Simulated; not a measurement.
## 1T-PdS2 monolayer in a perpendicular field

What dipole does a perpendicular field induce in the 1T-PdS2 monolayer, and does the gap follow? A positive field points along +c.

Method: plane-wave DFT, PBE-D3(BJ), built-in PAW.

This is a report of a sequence of runs, with most program output left out.

## Step 1: Starting point

The cell holds 3 atoms: 2 S and 1 Pd. Cell: a = 3.550 Å, b = 3.550 Å, c = 35.378 Å, α = 90.0°, β = 90.0°, γ = 120.0°. Vacuum lies along c.

## Step 2: Relaxing the slab

The starting cell is a guess, so the in-plane lattice and the atoms are relaxed first, with the slab cut off from its images along the normal.

File input.yaml:

```yaml
crystal:
  lattice:
    - [3.55, 0.0, 0.0]
    - [-1.775, 3.0743901834, 0.0]
    - [0.0, 0.0, 35.378263221]
  atoms:
    - { symbol: S, position: [0.6666666667, 0.3333333333, 0.4692146671] }
    - { symbol: Pd, position: [0.0, 0.0, 0.5] }
    - { symbol: S, position: [0.3333333333, 0.6666666667, 0.5307853329] }
  periodic: [true, true, false]
kpoints:
  mp_grid: { grid: [12, 12, 1] }
hamiltonian:
  xc: pbe
  dispersion: d3bj
scf:
  occupations: { method: fermi_dirac, width: 0.05 }
  convergence: { dr2_threshold: 1.0e-09 }
relax:
  f_tol: 0.004
  max_steps: 90
  cell: {}
output:
  write_potential: true
  write_density: true
  volumetric_format: npy
```

Started as:

```console
$ dft run input.yaml --threads 2 --pin off --max-ram 3072MiB --backend cpu --events-out ev --progress --plain --runs-dir out
```

Wall time 16 s (2 threads of Intel Xeon Platinum 8488C (Sapphire Rapids), shared host); peak memory 0.66 GiB; 31 s of CPU time.

The steps of the relaxation:

```
step  energy less that of the first step (eV)  largest force component (eV/Å)  volume (Å³)
   1                                   0.0000                          1.7217       386.12
   2                                  -0.2514                          0.0367       379.73
   3                                  -0.2519                          0.0034       378.38
   4                                  -0.2519                          0.0031       377.89
  5*                                  -0.2517                          0.0030       377.89
```

Relaxation steps marked * repeat the geometry before them on a plane-wave basis chosen anew for their cell, so energy and pressure can jump there.

Forces are held to the 12 operations that the run works with; a distortion that breaks them can't arise in this run.

```
cell as run  before  after  change
      a (Å)   3.550  3.512  -1.1 %
      b (Å)   3.550  3.512  -1.1 %
```

The atoms that moved most (Å, along periodic axes as changes of fractional coordinates times the final cell, across vacuum about the mean position):

```
atom     dx     dy      dz  length
  S1  0.000  0.000  -0.169   0.169
  S3  0.000  0.000   0.169   0.169
```

Final coordinates:

```cif
data_structure
_symmetry_space_group_name_H-M 'P 1'
_symmetry_Int_Tables_number 1
_cell_length_a 3.5120
_cell_length_b 3.5120
_cell_length_c 35.3783
_cell_angle_alpha 90.000
_cell_angle_beta 90.000
_cell_angle_gamma 120.000
_cell_volume 377.89
loop_
_atom_site_label
_atom_site_type_symbol
_atom_site_fract_x
_atom_site_fract_y
_atom_site_fract_z
_atom_site_occupancy
S1 S 0.66667 0.33333 0.46445 1
Pd2 Pd 0.00000 0.00000 0.50000 1
S3 S 0.33333 0.66667 0.53555 1
```

The lattice constant a goes from 3.550 to 3.512 Å.

## Step 3: Atoms held, field 0

A sawtooth potential applies the field, turning back in the middle of the vacuum. With the dipole correction the typed value is the field outside the slab. The induced dipole is small, so the SCF threshold is tight.

The cell differs from the one that the last finished run ended in (c 35.378 → 20.516 Å).

File input.yaml:

```yaml
crystal:
  lattice:
    - [3.511953624, 0.0, 0.0]
    - [-1.755976812, 3.0414410553, 0.0]
    - [0.0, 0.0, 20.5157436761]
  atoms:
    - { symbol: S, position: [0.6666666667, 0.3333333333, 0.4386874852] }
    - { symbol: Pd, position: [0.0, 0.0, 0.5] }
    - { symbol: S, position: [0.3333333333, 0.6666666667, 0.5613125148] }
kpoints:
  mp_grid: { grid: [18, 18, 1] }
  band_path:
    path: [[0, 0, 0], [0.5, 0, 0], [0.33333333, 0.33333333, 0], [0, 0, 0]]
    npoints: 16
hamiltonian:
  xc: pbe
  dispersion: d3bj
scf:
  occupations: { method: fermi_dirac, width: 0.02585 }
  convergence: { dr2_threshold: 1.0e-10 }
efield:
  axis: 3
  dipole_correction: true
  ramp_position: 0.97
  ramp_width: 0.06
  amplitude: 0
output:
  dos: { projected: true, e_range: [-6, 5] }
  write_potential: true
  write_density: true
  volumetric_format: npy
  elf: true
```

It took 8.9 s on 2 threads; peak memory 0.55 GiB; 17 s of CPU time.

This step gave:

```
gap on the k-mesh                  : 1.221 eV
dipole along the normal            : 8.95e-7 e·Å
gap along the path                 : 1.227 eV
smallest direct gap along the path : 1.454 eV
ionisation energy, upper face      : 6.289 eV
electron affinity, upper face      : 5.062 eV
gap, the smaller of path and mesh  : 1.221 eV
```

Running mean over a fixed 2.7 Å (it still follows the layers) of the planar mean; the ramp of the sawtooth is left out. Electron's electrostatic potential energy less the Fermi level against z:

```
z (Å)  electron's electrostatic potential energy less the Fermi level (eV)
 2.85                                                                 5.67
 3.28                                                                 5.67
 3.70                                                                 5.67
 3.99                                                                 5.67
 4.42                                                                 5.67
 4.84                                                                 5.67
 5.27                                                                 5.66
 5.70                                                                 5.65
 5.98                                                                 5.64
 6.41                                                                 5.56
 6.84                                                                 5.26
 7.27                                                                 4.22
 7.69                                                                 2.48
 8.12                                                                0.509
 8.41                                                               -0.910
 8.83                                                                -3.34
 9.26                                                                -5.82
 9.69                                                                -7.54
10.12                                                                -8.18
10.40                                                                -8.18
10.83                                                                -7.54
11.26                                                                -5.82
11.68                                                                -3.34
12.11                                                               -0.910
12.39                                                                0.509
12.82                                                                 2.48
13.25                                                                 4.22
13.68                                                                 5.26
14.10                                                                 5.56
14.53                                                                 5.64
14.82                                                                 5.65
15.24                                                                 5.66
15.67                                                                 5.67
16.10                                                                 5.67
16.53                                                                 5.67
16.81                                                                 5.67
17.24                                                                 5.67
17.67                                                                 5.67
```

The density of states has structure finer than the step of the table below, so its rows give means over 0.2 eV, whole bins alone (the curve runs from -6 to 2.6 eV). Peaks (eV: height): -5.81: 22.6, -5.50: 18.8, -4.26: 7.10, -2.80: 7.68, -2.00: 6.65, 0.84: 6.69, 1.33: 7.63.

Density of states against energy, zero at the Fermi level of the run, which the smearing sets inside the gap; means over each step:

energy (eV), density of states (states/eV a cell) and a bar:
```
     -5.8        7.3 ##############################
     -5.6        6.5 ###########################
     -5.4        5.4 ######################
     -5.2        0.8 ###
     -5.0        2.4 ##########
     -4.8        2.8 ############
     -4.6        3.9 ################
     -4.4        3.4 ##############
     -4.2        5.9 ########################
     -4.0        2.6 ###########
     -3.8        3.9 ################
     -3.6        1.4 ######
     -3.4        0.7 ###
     -3.2        1.2 #####
     -3.0        2.7 ###########
     -2.8        4.9 ####################
     -2.6        4.2 #################
     -2.4        1.7 #######
     -2.2        1.4 ######
     -2.0        4.4 ##################
     -1.8        3.5 ##############
     -1.6        2.9 ############
     -1.4        2.8 ###########
     -1.2        3.0 ############
     -1.0        3.4 ##############
     -0.8        3.4 ##############
     -0.6        1.0 ####
     -0.4        0.0 
     -0.2        0.0 
      0.0        0.0 
      0.2        0.0 
      0.4        0.0 
      0.6        0.5 ##
      0.8        4.5 ##################
      1.0        2.3 ##########
      1.2        3.3 ##############
      1.4        5.0 ####################
      1.6        3.4 ##############
      1.8        0.9 ####
      2.0        0.1 
      2.2        0.0
```

Projected DOS per atom over height of the atomic layer and energy from the Fermi level. Layers: S Pd S from below.

Ten even steps from '0' (0.00 states/eV) to '9' (3.26 states/eV), each cell a mean:
```
000
000
212
434
323
000
000
000
303
313
323
434
111
363
040
010
171
383
252
121
292
373
```
Columns: height of the atomic layer (Å) from 9 to 11.5; rows upwards: energy from the Fermi level (eV) from -5.96 to 2.59.

Electronic bands along the path, in eV, zero at the Fermi level of the run, which the smearing sets inside the gap:

```
  point  band 12  band 13  band 14  band 15  band 16  band 17  band 18  band 19
      Γ    -1.64    -1.27    -0.62    -0.62     1.96     1.96     4.97     5.25
halfway    -2.53    -1.31    -0.99    -0.93     0.61     1.61     5.89     6.17
      M    -3.08    -2.34    -2.31    -1.99     1.49     1.73     5.60     6.35
halfway    -3.04    -2.98    -1.84    -1.64     1.06     1.35     6.41     7.36
      K    -3.24    -2.79    -1.69    -1.69     0.92     0.92     7.08     8.32
halfway    -2.67    -1.51    -1.41    -0.74     0.94     1.03     6.33     6.37
      Γ    -1.64    -1.27    -0.62    -0.62     1.96     1.96     4.97     5.25
```

Valence density in the ca plane at fractional y = 0.000, with atoms of Pd within 0.2 Å of it. It is the smooth field of the valence electrons, not physical close to the nuclei.

Values in units of 1e0 e/Å³, 5 rows by 16 columns, each cell a mean:
```
0.0 0.0 0.0 0.0 0.0 0.0 0.0 0.3 6.0 2.8 0.1 0.0 0.0 0.0 0.0 0.0
0.0 0.0 0.0 0.0 0.0 0.0 0.1 0.3 0.5 0.4 0.2 0.0 0.0 0.0 0.0 0.0
0.0 0.0 0.0 0.0 0.0 0.0 0.1 0.4 0.2 0.3 0.3 0.0 0.0 0.0 0.0 0.0
0.0 0.0 0.0 0.0 0.0 0.0 0.1 0.3 1.1 0.6 0.2 0.0 0.0 0.0 0.0 0.0
0.0 0.0 0.0 0.0 0.0 0.0 0.0 0.3 8.2 3.9 0.1 0.0 0.0 0.0 0.0 0.0
```
Columns run along c (16.0 Å, from fractional 0.08 to 0.86 of the cell), rows up along a (3.5 Å). Atoms in or near the plane, at fractional coordinates: Pd at (0.50, 0.00).

Electrostatic potential energy in the ca plane at fractional y = 0.000, with atoms of Pd within 0.2 Å of it. With pseudopotentials it is smooth inside the atoms' cores, unlike the true potential.

Ten even steps from '0' (-35 eV) to '9' (4 eV), each cell a mean:
```
99999999999999999999860000389999999999999999
99999999999999999999984102689999999999999999
99999999999999999999888777888999999999999999
99999999999999999998788888878899999999999999
99999999999999999998778998878899999999999999
99999999999999999998888888888999999999999999
99999999999999999999886435789999999999999999
99999999999999999999871000589999999999999999
99999999999999999999850000289999999999999999
```
Columns run along c (16.0 Å, from fractional 0.08 to 0.86 of the cell; values clipped at the 3rd and 97th percentile), rows up along a (3.5 Å). Atoms in or near the plane, at fractional coordinates: Pd at (0.50, 0.00).

ELF in the ca plane at fractional y = 0.000, with atoms of Pd within 0.2 Å of it. It is the smooth field of the valence electrons, not physical close to the nuclei.

Values, 5 rows by 16 columns, each cell a mean:
```
0.00 0.00 0.00 0.00 0.00 0.01 0.05 0.21 0.45 0.37 0.14 0.02 0.00 0.00 0.00 0.00
0.00 0.00 0.00 0.00 0.00 0.06 0.37 0.54 0.27 0.37 0.53 0.22 0.02 0.00 0.00 0.00
0.00 0.00 0.00 0.00 0.01 0.12 0.57 0.69 0.28 0.48 0.71 0.38 0.04 0.00 0.00 0.00
0.00 0.00 0.00 0.00 0.00 0.03 0.25 0.42 0.30 0.33 0.40 0.14 0.01 0.00 0.00 0.00
0.00 0.00 0.00 0.00 0.00 0.00 0.03 0.20 0.45 0.42 0.10 0.01 0.00 0.00 0.00 0.00
```
Columns run along c (16.0 Å, from fractional 0.08 to 0.86 of the cell), rows up along a (3.5 Å). Atoms in or near the plane, at fractional coordinates: Pd at (0.50, 0.00).

The gap is 1.22 eV, with the valence edge 6.29 eV and the conduction edge 5.06 eV under the upper vacuum level.

## Step 4: Single point, field 0.1 V/Å

input.yaml, as its differences from that of step 3:

```diff
@@ -25,5 +25,4 @@
   ramp_width: 0.06
-  amplitude: 0
+  amplitude: 0.1
 output:
-  dos: { projected: true, e_range: [-6, 5] }
   write_potential: true
@@ -31,2 +30 @@
   volumetric_format: npy
-  elf: true
```

Wall time 11 s (2 threads); peak memory 0.53 GiB.

The dipole is 0.0269 e·Å, and the gap 1.221 eV.

## Step 5: Atoms held, field -0.1 V/Å

input.yaml, as its differences from that of step 4:

```diff
@@ -25,3 +25,3 @@
   ramp_width: 0.06
-  amplitude: 0.1
+  amplitude: -0.1
 output:
```

Elapsed: 14 s, on 2 threads; peak memory 0.53 GiB; 27 s of CPU time.

The dipole is -0.0268 e·Å, and the gap 1.221 eV.

## Step 6: Response, atoms held

This step: plane-wave DFT, PBE-D3(BJ), built-in PAW; response to a field along the normal, atoms held.

The dipoles give the slope, and the difference of two potentials shows where the field is screened.

Numbers from this step:

| Property | Result |
| --- | --- |
| equivalent conductor thickness p/(ε₀AE) | 4.548 Å |
| distance between the outer atoms | 2.516 Å |

The dipole of the cell by applied field:

```
applied field (V/Å)  dipole of the cell (e·Å)
            -0.1000                   -0.0268
             0.0000                    8.9e-7
             0.1000                    0.0269
```

Local field over the applied field, running mean. From the potentials at -0.1 and 0.1 V/Å; running mean over 2.5 Å. The local field over applied field by z:

```
z (Å)  local field over applied field
  4.5                           0.999
  5.0                           0.997
  5.5                           0.990
  6.0                           0.971
  6.5                           0.924
  7.0                           0.827
  7.5                           0.676
  8.0                           0.501
  8.5                           0.322
  9.0                           0.169
  9.5                          0.0682
 10.0                          0.0227
 10.5                          0.0221
 11.0                          0.0658
 11.5                           0.165
 12.0                           0.317
 12.5                           0.495
 13.0                           0.671
 13.5                           0.823
 14.0                           0.922
 14.5                           0.970
 15.0                           0.989
 15.5                           0.996
 16.0                           0.999
```

Electrons, planar mean, per unit field. The induced electron density by z:

```
z (Å)  induced electron density (e/Å³ per V/Å)
 4.13                                   1.9e-6
 4.42                                   3.8e-6
 4.84                                   1.0e-5
 5.13                                   2.0e-5
 5.41                                   3.7e-5
 5.84                                   9.5e-5
 6.13                                   1.7e-4
 6.41                                   3.1e-4
 6.84                                   7.1e-4
 7.12                                  0.00120
 7.41                                  0.00192
 7.84                                  0.00321
 8.12                                  0.00349
 8.41                                  0.00271
 8.83                                  0.00125
 9.12                                  0.00112
 9.40                                   6.9e-4
 9.83                                  -1.5e-4
10.12                                   1.4e-4
10.40                                  -1.4e-4
10.69                                   1.5e-4
11.11                                  -6.9e-4
11.40                                 -0.00112
11.68                                 -0.00125
12.11                                 -0.00271
12.39                                 -0.00349
12.68                                 -0.00321
13.11                                 -0.00192
13.39                                 -0.00120
13.68                                  -7.1e-4
14.10                                  -3.1e-4
14.39                                  -1.7e-4
14.67                                  -9.5e-5
15.10                                  -3.7e-5
15.39                                  -2.0e-5
15.67                                  -1.0e-5
16.10                                  -3.8e-6
16.38                                  -1.9e-6
```

The smaller of the gaps on the path and on the k-mesh, counted as 0 under 0.03 eV. The gap stays at 1.22 eV for applied field from -0.1 to 0.1 V/Å.

By hand: between -0.1 and 0.1 V/Å the dipole changes by 0.05370 e·Å, a slope of 0.2685 e·Å²/V. A perfect conductor of thickness t has p = ε₀AEt, so t = 180.95 × 0.2685 / 10.681 = 4.55 Å (e/ε₀ = 180.95 V·Å, A in Å²).

The induced dipole is that of a conductor 4.55 Å thick.

## Step 7: Outcome

| Item | Value |
| --- | --- |
| gap without field | 1.22 eV |
| ionisation energy, upper face | 6.29 eV |
| electron affinity, upper face | 5.06 eV |
| equivalent conductor thickness, atoms held | 4.55 Å |

What this shows: The induced dipole equals that of a perfect conductor 4.55 Å thick, while the outer atoms lie 2.52 Å apart; an out-of-plane ε follows only once a thickness t is chosen, by 1 − 1/ε = 4.55 Å / t. The gap stays within 0.01 eV of 1.22 eV over the fields run, up to 0.1 V/Å in size. Semilocal functionals give gaps that are too small, and excitons are not included. Spin-orbit coupling is left out, which matters for the bands of elements this heavy.

[Logs are printed without paths, hosts, clocks, repeated set-up lines and the standing remarks that a program may print on its own settings, such as how far it seeks lower states.]

[Hosts, paths, dates, database ids (printed as entryN), source tags and the programs' standing remarks are cut or masked in the printed files.]

[Maps of the electrostatic potential energy from the program leave out the sawtooth potential of an applied field or a dipole correction, so their vacuum need not be flat; planar profiles and work functions include it.]

[The density of states shown here was stored with 400 of the rows of the run's finer table, so its peaks can read low, often by over a quarter, or be missed, and its means over a window can be off by a tenth or more.]
